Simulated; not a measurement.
# Electron–phonon scattering in ScAlIn in the AlB2 type, part 3 of 4

Question: is the lattice of ScAlIn in the AlB2 type stable, and if so, what are its coupling constant and resistivity?

DFT PBEsol, scalar-relativistic, plane waves, PAW; PAW set soft_1.

So far. Step 4 (Tight relaxation): The largest force is now zero by symmetry and the largest stress component 0.0017 GPa, small enough for phonons. Step 5 (Lattice stability: q 2×2×2, k 4×4×6): Among the solved wavevectors the lowest mode, translations apart, is 20.2 cm⁻¹, so these are real on this k mesh. The relaxed cell has a = 4.616, c = 3.241 Å (conventional setting).

The structure was built from a prototype and need not be the compound's stable phase.

## (6) Resistivity: q 2×2×2, k 4×4×6, scattering 8×8×8

A first run on coarse meshes.

input.yaml

```yaml
crystal:
  lattice:
    - [4.6155414136, 3.1666e-06, 0.0]
    - [-2.3077734491, 3.9971745331, 0.0]
    - [0.0, 0.0, 3.241044845]
  atoms:
    - { symbol: Sc, position: [0.0, 0.0, 0.0] }
    - { symbol: Al, position: [0.3333333333, 0.6666666667, 0.5] }
    - { symbol: In, position: [0.6666666667, 0.3333333333, 0.5] }
kpoints:
  mp_grid: { grid: [4, 4, 6] }
hamiltonian:
  xc: pbesol
  pseudopotentials: { kind: paw, paw: { folder: soft_1 }, xc_functional: pbe }
scf:
  occupations: { method: methfessel_paxton, width: 0.2 }
output:
  eigenvalues: true
phonons:
  method: dfpt
  qmesh: [2, 2, 2]
  temperatures: { t_max: 1000, t_step: 50 }
  qpath:
    path:
      - [[0.0, 0.0, 0.0], [0.5, 0.0, 0.0], [0.33333333, 0.33333333, 0.0], [0.0, 0.0, 0.0], [0.0, 0.0, 0.5], [0.5, 0.0, 0.5], [0.33333333, 0.33333333, 0.5], [0.0, 0.0, 0.5]]
      - [[0.5, 0.0, 0.5], [0.5, 0.0, 0.0]]
      - [[0.33333333, 0.33333333, 0.5], [0.33333333, 0.33333333, 0.0]]
    npoints: 10
  electrical_resistivity:
    mesh: [8, 8, 8]
    temperatures: [20.0, 50.0, 77.0, 100.0, 150.0, 200.0, 300.0, 400.0, 600.0, 800.0]
  superconductivity: { mesh: [8, 8, 8], eliashberg_equations: false }
  electron_occupations: "off"
```

Launch:

```bash
dft run input.yaml --threads 4 --pin off --max-ram 12288MiB --backend cpu --events-out ev --progress --plain --runs-dir out
```

Numbers of over 12 decimals in the logs are rounded to 6 here.

What it wrote:

```text
[...]
Crystal: 3 atoms, lattice volume = 59.794 Å³
Basis set: ecut = 420 eV, 1169 PW (Γ), exchange–correlation on 64×64×48 points (8 copies of the dense FFT grid, shifted against one another)
Bands: 18, of which v1, the nominal top of the filled ones, is band 14 counted from 1 (13 counted from 0)
Symmetry: 12 space group operations
k-points: 16 of 96 (time reversal used)
[...]
SCF iter   1: F=—  HF=-8163.192241 eV  |F-HF|=—  |Δ(HF+E_count)|=         —  Δρ=4.04e-2  dr2=2.10e0  ethr=3.10e-3  ⟨swp⟩=5.2  Hψ=1295  notcnv=0
[...]
SCF iter   9: F=-8162.547526 eV  HF=-8162.547526 eV  |F-HF|=2.73e-12  |Δ(HF+E_count)|=  1.36e-11  S|Δr|=    0.00e0  Δρ=1.36e-7  dr2=7.08e-12  ethr=1.00e-12  ⟨swp⟩=4.0  Hψ=1319  notcnv=0
[...]
SCF 1 converged in 9 iterations: F = -8162.547526 eV  dr2 = 7.08e-12
[...]
SCF iter   1: F=—  HF=-8163.192241 eV  |F-HF|=—  |Δ(HF+E_count)|=         —  Δρ=4.04e-2  dr2=2.10e0  ethr=3.10e-3  ⟨swp⟩=5.2  Hψ=1295  notcnv=0
[...]
SCF iter   9: F=-8162.547526 eV  HF=-8162.547526 eV  |F-HF|=1.82e-12  |Δ(HF+E_count)|=  1.36e-11  S|Δr|=    0.00e0  Δρ=1.36e-7  dr2=7.05e-12  ethr=1.00e-12  ⟨swp⟩=1.2  Hψ=798  notcnv=0
SCF 2 converged in 9 iterations: F = -8162.547526 eV  dr2 = 7.05e-12
[...]
SCF converged after 9 iterations
[...]
Free energy (F): -8162.547526 eV
[...]
Internal energy: -8162.536769 eV  (E = F + TS)
E sigma→0 (E₀):  -8162.544837 eV
Entropy (-TS):   -0.010757 eV (-3.586 meV/atom)
Fermi energy:    10.873112 eV
[...]
--- Band table (eV; the first three rows and the last of 16) ---
  k-point 0: bands = [... 10 lower, 8.5770, 8.5770, 10.2348, 10.6385, 12.2154, 12.2154, 13.2272, 13.2272]
  k-point 1: bands = [... 10 lower, 8.9603, 8.9603, 10.1825, 10.8441, 11.4386, 11.4386, 13.0201, 14.2441]
  k-point 2: bands = [... 10 lower, 7.9183, 10.0261, 10.0261, 10.6935, 10.6935, 11.8538, 13.4682, 13.4682]
  k-point 15: bands = [... 10 lower, 6.8444, 7.7102, 8.6939, 9.0884, 12.2046, 12.5647, 12.6303, 13.7552]
[...]
ASR residual: 1.321e-4 → 0.000e0 eV/Å²; symmetrization residual: 2.679e-7 eV/Å²
  ASR residual per site (eV/Å²): 6.25e-5 9.15e-6 1.32e-4
  Γ frequencies (cm⁻¹): 0.00 0.00 0.00 76.55 184.46 184.46 193.66 295.12 295.12
--- Phonons (arbitrary-q DFPT): 4 irreducible q on the 2×2×2 mesh ---
[...]
interpolated dispersion: 93 rows × 9 modes
[...]
--- Electrical resistivity: potentials and phonons of a 2×2×2 supercell ---
  scattering by harmonic phonons alone, with no dipole-dipole term; scattering by other electrons, impurities, surfaces and spin disorder is left out, and so is spin–orbit coupling
  the resistivity is that of a variational response, whose dependence on the energy is improved iteratively
  at the Fermi level of each mesh (of a tensor a third of its trace):
           mesh   spin    states/(eV spin)  plasma energy (eV)         λ      λ_tr    ħω_log (meV)
          8×8×8                     0.5684              3.8171    0.3944    0.4820          11.622
          4×4×4                     0.5824              4.3401    0.5437    0.7258           8.904
  resistivity on the deck's mesh, µΩ·cm:
     T (K)       trace/3  mesh converged            xx            yy            zz    lowest order   relaxation time
     20.00     2.4874e-1              no     2.3074e-1     2.3074e-1     2.8474e-1       5.0087e-1         2.4908e-1
     50.00      2.9995e0              no      3.0351e0      3.0351e0      2.9283e0        3.7081e0          2.8700e0
     77.00      6.5433e0              no      6.8454e0      6.8455e0      5.9391e0        7.5070e0          6.2463e0
    100.00      9.8403e0              no      1.0431e1      1.0431e1      8.6599e0        1.0957e1          9.3875e0
    150.00      1.7113e1              no      1.8365e1      1.8365e1      1.4611e1        1.8536e1          1.6331e1
    200.00      2.4230e1              no      2.6133e1      2.6133e1      2.0423e1        2.6017e1          2.3141e1
    300.00      3.8043e1              no      4.1211e1      4.1211e1      3.1707e1        4.0720e1          3.6384e1
    400.00      5.1542e1              no      5.5944e1      5.5944e1      4.2739e1        5.5229e1          4.9334e1
    600.00      7.8023e1              no      8.4854e1      8.4854e1      6.4362e1        8.3965e1          7.4758e1
    800.00      1.0424e2              no      1.1358e2      1.1358e2      8.5561e1        1.1298e2          1.0001e2
  mean free path at 20 K (of a tensor a third of its trace): 1374 nm by what each carries, 919 by the Fermi surface alone
  Hall coefficient in a weak field at 20 K (a third of the trace): 2.235e-10 m³/C (how far it moves between the two finest meshes is not known); by each state's relaxation time: 1.899e-10 m³/C; by a constant relaxation time: -3.333e-11 m³/C
[...]
the resistivity times a path that all electrons share, by the Fermi surface of the deck's mesh alone (a third of the trace): 2.204e-15 Ω·m²
  not converged in the mesh (λ; λ_tr; the resistivity at 20 K by 127.35 %; the resistivity at 50 K by 134.93 %; the resistivity at 77 K by 127.40 %; the resistivity at 100 K by 122.81 %; the resistivity at 150 K by 117.68 %; the resistivity at 200 K by 115.65 %; the resistivity at 300 K by 114.47 %; the resistivity at 400 K by 114.77 %; the resistivity at 600 K by 116.13 %; the resistivity at 800 K by 116.31 %): betw [...]
  vibrations of 8 cells: unjudged by the run; compare a larger repeat
  the changes of the potential over all sites missed a rigid shift's by 0.00 % (the site terms' by 0.04 %)
  between the force constants' wavevectors the phonons are obtained by Fourier interpolation alone: phonons.electron_occupations is off
--- Superconductivity: potentials and phonons of a 2×2×2 supercell ---
  pairing by harmonic phonons, in the closed forms alone; spin fluctuations are left out, and so is spin–orbit coupling
           mesh         λ    ħω_log (meV)  μ* declared at (meV)
          8×8×8    0.3944          11.622               17.391
          4×4×4    0.5437           8.904               14.952
  λ by the species' shares of the modes' patterns: Sc 0.1207, Al 0.1254, In 0.1483
  transition temperature on the deck's mesh (K), isotropic and anisotropic, restricted to the Fermi surface (FSR) and over the full bandwidth (FBW), and the last with the density of states resolved in a narrower window:
        μ*   McMillan   Allen–Dynes      iso. FSR      iso. FBW    aniso. FSR    aniso. FBW  narrow window
      0.08      0.822         0.837             -             -             -             -              -
      0.10      0.522         0.531             -             -             -             -              -
      0.12      0.303         0.307             -             -             -             -              -
      0.13      0.221         0.224             -             -             -             -              -
      0.14      0.155         0.157             -             -             -             -              -
      0.16      0.067         0.068             -             -             -             -              -
      0.20      0.005         0.005             -             -             -             -              -
  not judged without the Eliashberg equations: between neighbouring meshes, the two finest first, λ moves by 37.84 %
  vibrations of 8 cells: unjudged by the run; compare a larger repeat
[...]
```

Run time: 46 s. Hardware: 4 threads of Arm Neoverse V2, shared host; peak memory 0.7 GiB.

Numbers from this step:

* resistivity at 300 K: 38.04 μΩ cm, mean of the axes
* coupling constant λ: 0.3944
* density of states at the Fermi level: 0.5684 states/eV a spin and cell
* log mean phonon energy ħω_log: 11.62 meV
* transport coupling constant λ_tr: 0.3632, 0.3632, 0.7198 (xx, yy, zz)
* Drude plasma energy: 3.152, 3.152, 4.882 eV (xx, yy, zz)
* resistivity times mean free path: 26.43, 26.43, 13.28 × 10⁻¹⁶ Ω m² (xx, yy, zz)
* second-moment phonon energy ħω₂: 17.39 meV

Resistivity, by row:

| T (K) | ρ_xx (μΩ cm) | ρ_yy | ρ_zz | ρ by Ziman's lowest order, mean | ρ by relaxation times, mean | within 2 % of the coarser mesh |
| --- | --- | --- | --- | --- | --- | --- |
| 20 | 0.2307 | 0.2307 | 0.2847 | 0.5009 | 0.2491 | no |
| 50 | 3.035 | 3.035 | 2.928 | 3.708 | 2.87 | no |
| 77 | 6.845 | 6.845 | 5.939 | 7.507 | 6.246 | no |
| 100 | 10.43 | 10.43 | 8.66 | 10.96 | 9.387 | no |
| 150 | 18.36 | 18.36 | 14.61 | 18.54 | 16.33 | no |
| 200 | 26.13 | 26.13 | 20.42 | 26.02 | 23.14 | no |
| 300 | 41.21 | 41.21 | 31.71 | 40.72 | 36.38 | no |
| 400 | 55.94 | 55.94 | 42.74 | 55.23 | 49.33 | no |
| 600 | 84.85 | 84.85 | 64.36 | 83.97 | 74.76 | no |
| 800 | 113.6 | 113.6 | 85.56 | 113 | 100 | no |

By its own test the run is not converged in the mesh. λ = 0.394 and 38.0 μΩ cm at 300 K. The run's own test puts 114 % between its two finest meshes on the component of the resistivity at 300 K that moves most, so it is not converged. By the run's own test λ moves by 38 % between its two finest scattering meshes.

## (7) Coupling and resistivity: q 3×3×2, k 6×6×8, scattering 8×8×12

The next rung changes the q mesh, which sets the reach of the force constants and couplings; the k mesh of the density and its response; the scattering mesh, which samples the Fermi surface.

input.yaml, as its differences from that of step 6:

```diff
@@ -10,3 +10,3 @@
 kpoints:
-  mp_grid: { grid: [4, 4, 6] }
+  mp_grid: { grid: [6, 6, 8] }
 hamiltonian:
@@ -20,3 +20,3 @@
   method: dfpt
-  qmesh: [2, 2, 2]
+  qmesh: [3, 3, 2]
   temperatures: { t_max: 1000, t_step: 50 }
@@ -29,5 +29,4 @@
   electrical_resistivity:
-    mesh: [8, 8, 8]
+    mesh: [8, 8, 12]
     temperatures: [20.0, 50.0, 77.0, 100.0, 150.0, 200.0, 300.0, 400.0, 600.0, 800.0]
-  superconductivity: { mesh: [8, 8, 8], eliashberg_equations: false }
-  electron_occupations: "off"
+  superconductivity: { mesh: [8, 8, 12] }
```

What it wrote:

```text
[...]
Crystal: 3 atoms, lattice volume = 59.794 Å³
Basis set: ecut = 420 eV, 1169 PW (Γ), exchange–correlation on 64×64×48 points (8 copies of the dense FFT grid, shifted against one another)
Bands: 18, of which v1, the nominal top of the filled ones, is band 14 counted from 1 (13 counted from 0)
Symmetry: 12 space group operations
k-points: 35 of 288 (time reversal used)
[...]
gaps at the Fermi level over the full bandwidth under μ* = 0.1, 0.111 K: 0.029 to 0.107 meV
[...]
not converged in the mesh (λ, the transition temperature): between neighbouring meshes, the two finest first, λ moves by 33.31 % and the anisotropic transition temperature over the full bandwidth at μ* = 0.13 by 549.38 %; converged means that the two finest part by at most 2.00 % and 5.00 %
  vibrations of 18 cells: unjudged by the run; compare a larger repeat
[...]
[key lines of the parts left out:]
SCF converged after 9 iterations
Free energy (F): -8162.558662 eV
Fermi energy:    10.669653 eV
```

Wall time 2.6 min (4 threads); peak memory 0.83 GiB; 10 min of CPU time.

This step gave:

```
zero point energy                                 : 0.09411 eV/cell
highest frequency, solved or plainly interpolated : 310.5 cm⁻¹
Debye temperature (second moment)                 : 350 K
resistivity at 300 K                              : 35.9 μΩ cm, mean of the axes
coupling constant λ                               : 0.3704
density of states at the Fermi level              : 0.5857 states/eV a spin and cell
log mean phonon energy ħω_log                     : 12.76 meV
transport coupling constant λ_tr                  : 0.3441, 0.3441, 0.5693 (xx, yy, zz)
Drude plasma energy                               : 3.019, 3.019, 5.2 eV (xx, yy, zz)
resistivity times mean free path                  : 28.25, 28.25, 11.36 × 10⁻¹⁶ Ω m² (xx, yy, zz)
second-moment phonon energy ħω₂                   : 18.10 meV
```

The Eliashberg function α²F has structure finer than the step of the table below, so its rows give means over 2 meV, whole bins alone (the curve runs from 0.15 to 38.3 meV). Peaks (meV: height): α²F 7.1: 0.262, 9.8: 0.150, 23.0: 0.539, 26.9: 0.156, 36.5: 0.237, 38.0: 0.372; α²F tr 7.1: 0.335, 10.1: 0.163, 23.0: 0.515, 26.9: 0.162, 37.1: 0.207, 38.0: 0.379.

The Eliashberg function α²F by phonon energy; means over each step:

| phonon energy (meV) | α²F | α²F tr |
| --- | --- | --- |
| 2 | 1.1e-4 | 3.4e-5 |
| 4 | 0.00838 | 0.0114 |
| 6 | 0.102 | 0.135 |
| 8 | 0.129 | 0.149 |
| 10 | 0.106 | 0.114 |
| 12 | 0.0685 | 0.0810 |
| 14 | 0.0280 | 0.0292 |
| 16 | 0.0534 | 0.0634 |
| 18 | 0.00643 | 0.00714 |
| 20 | 0.0801 | 0.0878 |
| 22 | 0.219 | 0.234 |
| 24 | 0.220 | 0.228 |
| 26 | 0.115 | 0.128 |
| 28 | 0.0182 | 0.0195 |
| 30 | 0 | 0 |
| 32 | 0 | 0 |
| 34 | 0 | 0 |
| 36 | 0.106 | 0.0861 |

By its own test the run is not converged in the mesh. λ = 0.370 and 35.9 μΩ cm at 300 K, against 0.394 and 38.0 in the run with q 2×2×2, k 4×4×6, scattering 8×8×8 (-6.1 % and -5.6 %). The run's own test puts 111 % between its two finest meshes on the component of the resistivity at 300 K that moves most, more than that change. By the run's own test λ moves by 33 % between its two finest scattering meshes.

## (8) Electron–phonon run: scattering mesh 12×12×16

The next rung changes the scattering mesh, which samples the Fermi surface.

input.yaml, as its differences from that of step 7:

```diff
@@ -29,4 +29,4 @@
   electrical_resistivity:
-    mesh: [8, 8, 12]
+    mesh: [12, 12, 16]
     temperatures: [20.0, 50.0, 77.0, 100.0, 150.0, 200.0, 300.0, 400.0, 600.0, 800.0]
-  superconductivity: { mesh: [8, 8, 12] }
+  superconductivity: { mesh: [12, 12, 16] }
```

What it wrote:

```text
[...]
Crystal: 3 atoms, lattice volume = 59.794 Å³
Basis set: ecut = 420 eV, 1169 PW (Γ), exchange–correlation on 64×64×48 points (8 copies of the dense FFT grid, shifted against one another)
Bands: 18, of which v1, the nominal top of the filled ones, is band 14 counted from 1 (13 counted from 0)
Symmetry: 12 space group operations
k-points: 35 of 288 (time reversal used)
[...]
none_found: no transition down to 0.1 K
[...]
not converged in the mesh (the transition temperature): between neighbouring meshes, the two finest first, λ moves by 1.89 % and 50.46 % and the anisotropic transition temperature over the full bandwidth at μ* = 0.13 by 40.16 % and 1295.03 %; converged means that the two finest part by at most 2.00 % and 5.00 %
  vibrations of 18 cells: unjudged by the run; compare a larger repeat
[...]
[key lines of the parts left out:]
SCF converged after 9 iterations
Free energy (F): -8162.558662 eV
Fermi energy:    10.669653 eV
```

Run time: 2.9 min. Hardware: 4 threads; peak memory 0.94 GiB; 11 min of CPU time.

This step gave:

* resistivity at 300 K: 31.13 μΩ cm, mean of the axes
* coupling constant λ: 0.3576
* density of states at the Fermi level: 0.5734 states/eV a spin and cell
* log mean phonon energy ħω_log: 12.91 meV
* transport coupling constant λ_tr: 0.3488, 0.3488, 0.5424 (xx, yy, zz)
* Drude plasma energy: 3.271, 3.271, 5.314 eV (xx, yy, zz)
* resistivity times mean free path: 26.45, 26.45, 11.37 × 10⁻¹⁶ Ω m² (xx, yy, zz)
* second-moment phonon energy ħω₂: 18.28 meV

By its own test the run is not converged in the mesh. λ = 0.358 and 31.1 μΩ cm at 300 K, against 0.370 and 35.9 in the run with q 3×3×2, k 6×6×8, scattering 8×8×12 (-3.5 % and -13.3 %). The run's own test puts 42 % between its two finest meshes on the component of the resistivity at 300 K that moves most, more than that change.

[end of part 3 of 4]

[Logs are printed without paths, hosts, clocks, repeated set-up lines and the standing remarks that a program may print on its own settings, such as how far it seeks lower states.]

[Hosts, paths, dates, database ids (printed as entryN), source tags and the programs' standing remarks are cut or masked in the printed files.]
